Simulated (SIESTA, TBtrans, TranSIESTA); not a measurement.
# Green-function transport: Au(111) with the stacking steps -, first of a series, part 3 of 4

Aim: the trend of the conductance over a series that starts from Au(111) with the stacking steps -. The current runs along the third cell vector; the first and last atoms are layers of the leads.

SIESTA 5.4.2, TranSIESTA 5.4.2 and TBtrans 5.4.2; PBE, numerical atomic orbitals (DZP), PseudoDojo norm-conserving files converted to PSML; Green functions with half-infinite leads (the session's first sound run).

So far, transmission at the Fermi level: step 4 (transmission at zero bias, 14 atoms, case reversed stacking …) 0.764; step 6 (16 atoms, case reversed stacking steps 2) 0.795. Also open channels of the lead: step 4 0.805.

### 8. Transmission at zero bias, 15 atoms, case reversed stacking steps 3

This step: PBE, numerical atomic orbitals (DZP), PseudoDojo norm-conserving files converted to PSML; open system by non-equilibrium Green functions (TBtrans 5.4.2).

TBT.fdf

```
TS.Voltage 0 eV
%block TBT.k
  18 0 0 0.0
  0 18 0 0.0
  0 0 1 0.0
%endblock TBT.k
%block TBT.Contour.line
  from -1.02 eV to 1.02 eV
  delta 0.04 eV
  method mid-rule
%endblock TBT.Contour.line
TBT.T.Bulk true
TBT.DOS.Gf true
TBT.T.Eig 0
TBT.Elecs.Eta 0.0001 eV
%include DEV.fdf
```

Command:

```bash
$ OMP_NUM_THREADS=1 mpirun -n 4 tbtrans TBT.fdf > s2.tbt0.out
```

The log of the run:

```text
[set-up: chosen lines alone; mixer, timer, moment and ruler lines and repeats of a warning are left out throughout]
                           *  WELCOME TO TBtrans  *
reinit: Reading from file TBT.fdf
reinit: System Label: DEV
tbt: Number of transport k-points = 164
tbt: Electronic temperature (reference)             =  300.0000 K
tbt: No applied bias
tbt:           >> Electrodes <<
tbt: >> Left
tbt:   Chemical shift                               =    0.000000 eV
tbt:   Electronic temperature                       =  300.000000 K
[...]
tbt:   Electronic temperature                       =  300.000000 K
tbt:   Electrode self-energy imaginary Eta          =  0.1000E-03 eV
ts:              >> TBtrans contour <<
 Left principal cell is perfect!
 Right principal cell is perfect!
Region (9): [A]-device
  [ 4 -- 12 ]
  [ 1 -- 3 ]
  [ 4 -- 5 ]
  [ 13 -- 15 ]
  [ 11 -- 12 ]
Region (6): [TRI] device region
tbt: [memory] sum of electrode and sparse: 3.746 MB
tbt: Estimated file size of DEV.TBT.nc: 9.198 MB
[...]
Currents (ensure entire Fermi function window):
Left -> Right, V [V] / I [A]:  0.00000     V /  0.00000     A
Left -> Right, V [V] / P [W]:  0.00000     V /  0.00000     W
```

Wall time 43 s (4 MPI ranks of Arm Neoverse V2, shared host); peak memory 0.19 GiB.

One spin. Transmission against energy, zero at the Fermi level:

energy (eV), transmission and a bar from the least value:
```
   -1.000      0.629 
   -0.920      0.632 
   -0.880      0.637 #
   -0.800      0.645 ##
   -0.720      0.652 ###
   -0.640      0.653 ###
   -0.600      0.649 ##
   -0.520      0.649 ##
   -0.440      0.651 ###
   -0.360      0.657 ###
   -0.320      0.676 ######
   -0.240      0.774 ##################
   -0.160      0.805 #####################
   -0.120      0.794 ####################
   -0.040      0.798 ####################
    0.000      0.795 ####################
    0.040      0.791 ####################
    0.120      0.783 ###################
    0.160      0.781 ##################
    0.240      0.777 ##################
    0.320      0.777 ##################
    0.360      0.777 ##################
    0.440      0.782 ##################
    0.520      0.773 #################
    0.600      0.837 #########################
    0.640      0.846 ##########################
    0.720      0.865 #############################
    0.800      0.874 ##############################
    0.880      0.876 ##############################
    0.920      0.877 ##############################
    1.000      0.872 #############################
```

The conductance is 0.794 G0, 3.9 % over that of the case reversed stacking steps 1. Per area that is a resistance of 0.00122 Ω µm².

### 9. The junction at zero bias, 17 atoms, case reversed stacking steps 4

This step: PBE, numerical atomic orbitals (DZP), PseudoDojo norm-conserving files converted to PSML; open system by non-equilibrium Green functions (TranSIESTA 5.4.2).

System of this step: Au(111) with the stacking steps - - - -. The cell holds 17 atoms: 17 Au. Cell: a = 2.949 Å, b = 2.949 Å, c = 40.928 Å, α = 90.0°, β = 90.0°, γ = 60.0°. Regions: left electrode layer, 3 atoms (3 Au); scattering region, 11 atoms (11 Au); right electrode layer, 3 atoms (3 Au). The structure's axis is c.

Changed here: reversed stacking steps 4.

DEV.fdf

```
SystemLabel DEV
NumberOfAtoms 17
NumberOfSpecies 1
%block ChemicalSpeciesLabel
  1 79 Au
%endblock ChemicalSpeciesLabel
LatticeConstant 1.0 Ang
%block LatticeVectors
  2.948635 0.000000 0.000000
  1.474318 2.553593 0.000000
  0.000000 0.000000 40.928361
%endblock LatticeVectors
AtomicCoordinatesFormat Ang
%block AtomicCoordinatesAndAtomicSpecies
  0.000000 0.000000 1.203775 1
  1.474318 0.851198 3.611326 1
  2.948635 1.702395 6.018877 1
  0.000000 0.000000 8.426427 1
  1.474318 0.851198 10.833978 1
  2.948635 1.702395 13.241528 1
  1.474318 0.851198 15.649079 1
  0.000000 0.000000 18.056630 1
  2.948635 1.702395 20.464180 1
  1.474318 0.851198 22.871731 1
  2.948635 1.702395 25.279282 1
  0.000000 0.000000 27.686832 1
  1.474318 0.851198 30.094383 1
  2.948635 1.702395 32.501933 1
  0.000000 0.000000 34.909484 1
  1.474318 0.851198 37.317035 1
  2.948635 1.702395 39.724585 1
%endblock AtomicCoordinatesAndAtomicSpecies
XC.Functional GGA
XC.Authors PBE
PAO.BasisSize DZP
PAO.EnergyShift 0.01 Ry
PAO.SplitNorm 0.15
Mesh.Cutoff 300 Ry
ElectronicTemperature 300 K
Spin non-polarized
MaxSCFIterations 200
SCF.MustConverge true
SCF.DM.Tolerance 0.002
SCF.H.Tolerance 0.03 eV
TS.SCF.DM.Tolerance 0.0001
TS.SCF.H.Tolerance 2.205e-04 Ry
SCF.Mixer.Method Pulay
SCF.Mixer.Weight 0.05
SCF.Mixer.History 10
WriteMullikenPop 1
%block kgrid.MonkhorstPack
  10 0 0 0.0
  0 10 0 0.0
  0 0 2 0.0
%endblock kgrid.MonkhorstPack
%block TS.Elecs
  Left
  Right
%endblock TS.Elecs
%block TS.Elec.Left
  HS ELEC.TSHS
  DM-init bulk
  chemical-potential Left
  semi-inf-direction -A3
  electrode-position 1
  bulk true
  Eta 0.0001 eV
  Out-of-core true
  tbt.Out-of-core false
%endblock TS.Elec.Left
%block TS.Elec.Right
  HS ELEC.TSHS
  DM-init bulk
  chemical-potential Right
  semi-inf-direction +A3
  electrode-position end -1
  bulk true
  Eta 0.0001 eV
  Out-of-core true
  tbt.Out-of-core false
%endblock TS.Elec.Right
%block TS.ChemPots
  Left
  Right
%endblock TS.ChemPots
%block TS.ChemPot.Left
  mu V/2
  contour.eq
    begin
      C-Left
      T-Left
    end
%endblock TS.ChemPot.Left
%block TS.Contour.C-Left
  part circle
  from -130.0 eV + V/2 to -10 kT + V/2
  points 40
  method g-legendre
%endblock TS.Contour.C-Left
%block TS.Contour.T-Left
  part tail
  from prev to inf
  points 10
  method g-fermi
%endblock TS.Contour.T-Left
%block TS.ChemPot.Right
  mu -V/2
  contour.eq
    begin
      C-Right
      T-Right
    end
%endblock TS.ChemPot.Right
%block TS.Contour.C-Right
  part circle
  from -130.0 eV - V/2 to -10 kT - V/2
  points 40
  method g-legendre
%endblock TS.Contour.C-Right
%block TS.Contour.T-Right
  part tail
  from prev to inf
  points 10
  method g-fermi
%endblock TS.Contour.T-Right
TS.Elecs.Neglect.Principal true
TS.Contours.Eq.Pole 2.5 eV
%block TS.Contours.nEq
  neq
%endblock TS.Contours.nEq
%block TS.Contour.nEq.neq
  part line
  from -|V|/2 - 5 kT to |V|/2 + 5 kT
  delta 0.02 eV
  method mid-rule
%endblock TS.Contour.nEq.neq
Diag.ParallelOverK true
SaveElectrostaticPotential true
DM.UseSaveDM true
SolutionMethod transiesta
TS.Voltage 0 eV
TS.SCF.dQ.Converge false
TS.Contours.nEq.Eta 0.005 eV
```

Command:

```bash
$ OMP_NUM_THREADS=1 mpirun -n 4 siesta DEV.fdf > s3.scf0.out
```

The log of the run:

```text
[...]
initatomlists: Number of atoms, orbitals, and projectors:     17   323   425
siesta: k-grid: Number of k-points = 116
ts: Voltage                                         =    0.0000 Volts
Attempting to read DM, EDM from TSDE file... Failed...
Attempting to read DM from file... Failed...
InitMesh: MESH = 30 x 30 x 432 = 388800
[...]
iscf     Eharris(eV)        E_KS(eV)     FreeEng(eV)     dDmax    Ef(eV) dHmax(eV)
[...]
ts-scf:    9   -75864.719091   -75864.723894   -75864.723894  0.000112 -2.867913  0.007084
[...]
ts-scf:   11   -75864.719925   -75864.720986   -75864.720986  0.000111 -2.867913  0.003238
ts-q:   208.577    56.579     0.422    56.579     0.422  0.913E-03
ts-scf:   12   -75864.720885   -75864.720924   -75864.720924  0.000031 -2.867913  0.002412
[...]
SCF Convergence by DM+H criterion
max |DM_out - DM_in|         :     0.0000312831
max |H_out - H_in|      (eV) :     0.0024117545
     Q(TS) - Q(dev)          :     0.0009132358
SCF cycle converged after 12 iterations
Total charge                  [Q]  :    323.00091
Excess charge                [dQ]  :  9.13236E-04
siesta:         Total =  -68535.092156
siesta:         Fermi =      -2.867913
Job completed
```

Wall time 2 min (4 MPI ranks); peak memory 0.86 GiB.

The open region is not held to a fixed charge; it ends 9.1e-4 electron over neutrality, which is small.

### 10. Transmission at zero bias, 17 atoms, case reversed stacking steps 4

This step: PBE, numerical atomic orbitals (DZP), PseudoDojo norm-conserving files converted to PSML; open system by non-equilibrium Green functions (TBtrans 5.4.2).

TBT.fdf is that of step 8.

Command:

```bash
$ OMP_NUM_THREADS=1 mpirun -n 4 tbtrans TBT.fdf > s3.tbt0.out
```

The log of the run:

```text
[set-up: chosen lines alone; mixer, timer, moment and ruler lines and repeats of a warning are left out throughout]
                           *  WELCOME TO TBtrans  *
reinit: Reading from file TBT.fdf
reinit: System Label: DEV
tbt: Number of transport k-points = 164
tbt: Electronic temperature (reference)             =  300.0000 K
tbt: No applied bias
tbt:           >> Electrodes <<
tbt: >> Left
tbt:   Chemical shift                               =    0.000000 eV
tbt:   Electronic temperature                       =  300.000000 K
[...]
tbt:   Electronic temperature                       =  300.000000 K
tbt:   Electrode self-energy imaginary Eta          =  0.1000E-03 eV
ts:              >> TBtrans contour <<
 Left principal cell is perfect!
 Right principal cell is perfect!
Region (11): [A]-device
  [ 4 -- 14 ]
  [ 1 -- 3 ]
  [ 4 -- 5 ]
  [ 15 -- 17 ]
  [ 13 -- 14 ]
Region (7): [TRI] device region
tbt: [memory] sum of electrode and sparse: 4.142 MB
tbt: Estimated file size of DEV.TBT.nc: 10.410 MB
[...]
Currents (ensure entire Fermi function window):
Left -> Right, V [V] / I [A]:  0.00000     V /  0.00000     A
Left -> Right, V [V] / P [W]:  0.00000     V /  0.00000     W
```

It took 44 s on 4 MPI ranks; peak memory 0.19 GiB.

One spin. Table of transmission by energy, zero at the Fermi level:

```
energy (eV)  transmission
     -1.000         0.620
     -0.920         0.640
     -0.800         0.652
     -0.720         0.659
     -0.600         0.652
     -0.520         0.653
     -0.440         0.656
     -0.320         0.703
     -0.240         0.803
     -0.200         0.811
     -0.160         0.809
     -0.040         0.776
      0.000         0.774
      0.040         0.774
      0.160         0.776
      0.240         0.778
      0.320         0.785
      0.440         0.798
      0.520         0.779
      0.600         0.841
      0.720         0.867
      0.800         0.869
      0.920         0.869
      1.000         0.871
```

The conductance is 0.775 G0, 1.5 % over that of the case reversed stacking steps 1. Per area that is a resistance of 0.00125 Ω µm², or 0.0467 fΩ m² once the contact resistance of the lead's 0.8054 channels (thermal mean) is taken off.

### 11. Self-consistent junction, 0 V, 19 atoms, case reversed stacking steps 5

This step: PBE, numerical atomic orbitals (DZP), PseudoDojo norm-conserving files converted to PSML; open system by non-equilibrium Green functions (TranSIESTA 5.4.2).

System of this step: Au(111) with the stacking steps - - - - -. The cell holds 19 atoms: 19 Au. Its edges and angles: a = 2.949 Å, b = 2.949 Å, c = 45.743 Å, α = 90.0°, β = 90.0°, γ = 60.0°. Regions: left electrode layer, 3 atoms (3 Au); scattering region, 13 atoms (13 Au); right electrode layer, 3 atoms (3 Au). The structure's axis is c.

Changed here: reversed stacking steps 5.

Edit DEV.fdf of step 9 so:

```diff
@@ -1,3 +1,3 @@
 SystemLabel DEV
-NumberOfAtoms 17
+NumberOfAtoms 19
 NumberOfSpecies 1
@@ -10,3 +10,3 @@
   1.474318 2.553593 0.000000
-  0.000000 0.000000 40.928361
+  0.000000 0.000000 45.743462
 %endblock LatticeVectors
@@ -24,9 +24,11 @@
   1.474318 0.851198 22.871731 1
-  2.948635 1.702395 25.279282 1
-  0.000000 0.000000 27.686832 1
-  1.474318 0.851198 30.094383 1
-  2.948635 1.702395 32.501933 1
-  0.000000 0.000000 34.909484 1
-  1.474318 0.851198 37.317035 1
-  2.948635 1.702395 39.724585 1
+  0.000000 0.000000 25.279282 1
+  1.474318 0.851198 27.686832 1
+  2.948635 1.702395 30.094383 1
+  0.000000 0.000000 32.501933 1
+  1.474318 0.851198 34.909484 1
+  2.948635 1.702395 37.317035 1
+  0.000000 0.000000 39.724585 1
+  1.474318 0.851198 42.132136 1
+  2.948635 1.702395 44.539687 1
 %endblock AtomicCoordinatesAndAtomicSpecies
```

Command:

```bash
$ OMP_NUM_THREADS=1 mpirun -n 4 siesta DEV.fdf > s4.scf0.out
```

The log of the run:

```text
[...]
initatomlists: Number of atoms, orbitals, and projectors:     19   361   475
siesta: k-grid: Number of k-points = 116
ts: Voltage                                         =    0.0000 Volts
Attempting to read DM, EDM from TSDE file... Failed...
Attempting to read DM from file... Failed...
InitMesh: MESH = 30 x 30 x 480 = 432000
[...]
iscf     Eharris(eV)        E_KS(eV)     FreeEng(eV)     dDmax    Ef(eV) dHmax(eV)
[...]
ts-scf:   11   -83927.682984   -83927.682749   -83927.682749  0.000354 -2.847017  0.011516
[...]
ts-scf:   13   -83927.687295   -83927.685370   -83927.685370  0.000131 -2.847017  0.002594
ts-q:   246.578    56.579     0.423    56.579     0.423  0.292E-02
ts-scf:   14   -83927.685983   -83927.685677   -83927.685677  0.000015 -2.847017  0.002449
[...]
SCF Convergence by DM+H criterion
max |DM_out - DM_in|         :     0.0000151397
max |H_out - H_in|      (eV) :     0.0024493440
     Q(TS) - Q(dev)          :     0.0029243671
SCF cycle converged after 14 iterations
Total charge                  [Q]  :    361.00292
Excess charge                [dQ]  :  2.92437E-03
siesta:         Total =  -76598.056910
siesta:         Fermi =      -2.847017
Job completed
```

The job ended after 2.4 min (4 MPI ranks; peak memory 0.9 GiB).

The open region is not held to a fixed charge; it ends 0.0029 electron over neutrality, which is small.

### 12. Transmission at zero bias, 19 atoms, case reversed stacking steps 5

This step: PBE, numerical atomic orbitals (DZP), PseudoDojo norm-conserving files converted to PSML; open system by non-equilibrium Green functions (TBtrans 5.4.2).

TBT.fdf is that of step 10.

Command:

```bash
$ OMP_NUM_THREADS=1 mpirun -n 4 tbtrans TBT.fdf > s4.tbt0.out
```

The log of the run:

```text
[set-up: chosen lines alone; mixer, timer, moment and ruler lines and repeats of a warning are left out throughout]
                           *  WELCOME TO TBtrans  *
reinit: Reading from file TBT.fdf
reinit: System Label: DEV
tbt: Number of transport k-points = 164
tbt: Electronic temperature (reference)             =  300.0000 K
tbt: No applied bias
tbt:           >> Electrodes <<
tbt: >> Left
tbt:   Chemical shift                               =    0.000000 eV
tbt:   Electronic temperature                       =  300.000000 K
[...]
tbt:   Electronic temperature                       =  300.000000 K
tbt:   Electrode self-energy imaginary Eta          =  0.1000E-03 eV
ts:              >> TBtrans contour <<
 Left principal cell is perfect!
 Right principal cell is perfect!
Region (13): [A]-device
  [ 4 -- 16 ]
  [ 1 -- 3 ]
  [ 4 -- 5 ]
  [ 17 -- 19 ]
  [ 15 -- 16 ]
Region (8): [TRI] device region
tbt: [memory] sum of electrode and sparse: 4.537 MB
tbt: Estimated file size of DEV.TBT.nc: 11.623 MB
[...]
Currents (ensure entire Fermi function window):
Left -> Right, V [V] / I [A]:  0.00000     V /  0.00000     A
Left -> Right, V [V] / P [W]:  0.00000     V /  0.00000     W
```

It took 44 s on 4 MPI ranks; peak memory 0.22 GiB.

One spin. Transmission against energy, zero at the Fermi level:

energy (eV), transmission and a bar from the least value:
```
   -1.000      0.637 
   -0.960      0.642 #
   -0.880      0.651 ##
   -0.840      0.653 ##
   -0.800      0.641 #
   -0.720      0.641 #
   -0.680      0.646 #
   -0.640      0.650 ##
   -0.560      0.653 ##
   -0.520      0.657 ##
   -0.440      0.668 ####
   -0.400      0.664 ###
   -0.360      0.667 ####
   -0.280      0.801 ####################
   -0.240      0.801 ####################
   -0.200      0.791 ###################
   -0.120      0.765 ################
   -0.080      0.766 ################
   -0.040      0.769 ################
    0.000      0.772 #################
    0.040      0.774 #################
    0.080      0.775 #################
    0.120      0.777 #################
    0.200      0.787 ###################
    0.240      0.794 ###################
    0.280      0.798 ####################
    0.360      0.791 ###################
    0.400      0.787 ###################
    0.440      0.786 ###################
    0.520      0.775 #################
    0.560      0.802 #####################
    0.640      0.849 ##########################
    0.680      0.852 ###########################
    0.720      0.864 ############################
    0.800      0.865 ############################
    0.840      0.868 #############################
    0.880      0.871 #############################
    0.960      0.879 ##############################
    1.000      0.876 ##############################
```

The conductance is 0.772 G0, 1.0 % over that of the case reversed stacking steps 1. Per area that is a resistance of 0.00126 Ω µm², or 0.0524 fΩ m² once the contact resistance of the lead's 0.8054 channels (thermal mean) is taken off.

### 13. Self-consistent junction, 0 V, 20 atoms, case reversed stacking steps 7

This step: PBE, numerical atomic orbitals (DZP), PseudoDojo norm-conserving files converted to PSML; open system by non-equilibrium Green functions (TranSIESTA 5.4.2).

System of this step: Au(111) with the stacking steps - - - - - - -. The cell holds 20 atoms: 20 Au. Its edges and angles: a = 2.949 Å, b = 2.949 Å, c = 48.151 Å, α = 90.0°, β = 90.0°, γ = 60.0°. Regions: left electrode layer, 3 atoms (3 Au); scattering region, 14 atoms (14 Au); right electrode layer, 3 atoms (3 Au). The structure's axis is c.

Changed here: reversed stacking steps 7.

Edit DEV.fdf of step 11 so:

```diff
@@ -1,3 +1,3 @@
 SystemLabel DEV
-NumberOfAtoms 19
+NumberOfAtoms 20
 NumberOfSpecies 1
@@ -10,3 +10,3 @@
   1.474318 2.553593 0.000000
-  0.000000 0.000000 45.743462
+  0.000000 0.000000 48.151012
 %endblock LatticeVectors
@@ -25,10 +25,11 @@
   0.000000 0.000000 25.279282 1
-  1.474318 0.851198 27.686832 1
-  2.948635 1.702395 30.094383 1
-  0.000000 0.000000 32.501933 1
-  1.474318 0.851198 34.909484 1
-  2.948635 1.702395 37.317035 1
-  0.000000 0.000000 39.724585 1
-  1.474318 0.851198 42.132136 1
-  2.948635 1.702395 44.539687 1
+  2.948635 1.702395 27.686832 1
+  1.474318 0.851198 30.094383 1
+  2.948635 1.702395 32.501933 1
+  0.000000 0.000000 34.909484 1
+  1.474318 0.851198 37.317035 1
+  2.948635 1.702395 39.724585 1
+  0.000000 0.000000 42.132136 1
+  1.474318 0.851198 44.539687 1
+  2.948635 1.702395 46.947237 1
 %endblock AtomicCoordinatesAndAtomicSpecies
```

Command:

```bash
$ OMP_NUM_THREADS=1 mpirun -n 4 siesta DEV.fdf > s5.scf0.out
```

The log of the run:

```text
[...]
initatomlists: Number of atoms, orbitals, and projectors:     20   380   500
siesta: k-grid: Number of k-points = 116
ts: Voltage                                         =    0.0000 Volts
Attempting to read DM, EDM from TSDE file... Failed...
Attempting to read DM from file... Failed...
InitMesh: MESH = 30 x 30 x 512 = 460800
[...]
iscf     Eharris(eV)        E_KS(eV)     FreeEng(eV)     dDmax    Ef(eV) dHmax(eV)
[...]
ts-scf:   11   -87959.149755   -87959.150155   -87959.150155  0.000143 -2.859721  0.013003
[...]
ts-scf:   13   -87959.152314   -87959.151491   -87959.151491  0.000095 -2.859721  0.003623
ts-q:   265.578    56.579     0.423    56.579     0.422  0.190E-02
ts-scf:   14   -87959.153496   -87959.152469   -87959.152469  0.000046 -2.859721  0.001741
[...]
SCF Convergence by DM+H criterion
max |DM_out - DM_in|         :     0.0000459979
max |H_out - H_in|      (eV) :     0.0017409634
     Q(TS) - Q(dev)          :     0.0019030944
SCF cycle converged after 14 iterations
Total charge                  [Q]  :    380.00190
Excess charge                [dQ]  :  1.90309E-03
siesta:         Total =  -80629.523701
siesta:         Fermi =      -2.859721
Job completed
```

Elapsed: 2.8 min, on 4 MPI ranks; peak memory 0.92 GiB.

The open region is not held to a fixed charge; it ends 0.0019 electron over neutrality, which is small.

(Continued in part 4 of 4.)

[Logs are printed without paths, hosts, clocks, repeated set-up lines and the standing remarks that a program may print on its own settings, such as how far it seeks lower states.]

[Hosts, paths, dates, database ids (printed as entryN), source tags and the programs' standing remarks are cut or masked in the printed files.]

[The hand estimate by Mott's formula is printed only where it lies within 25 % of the full integral.]
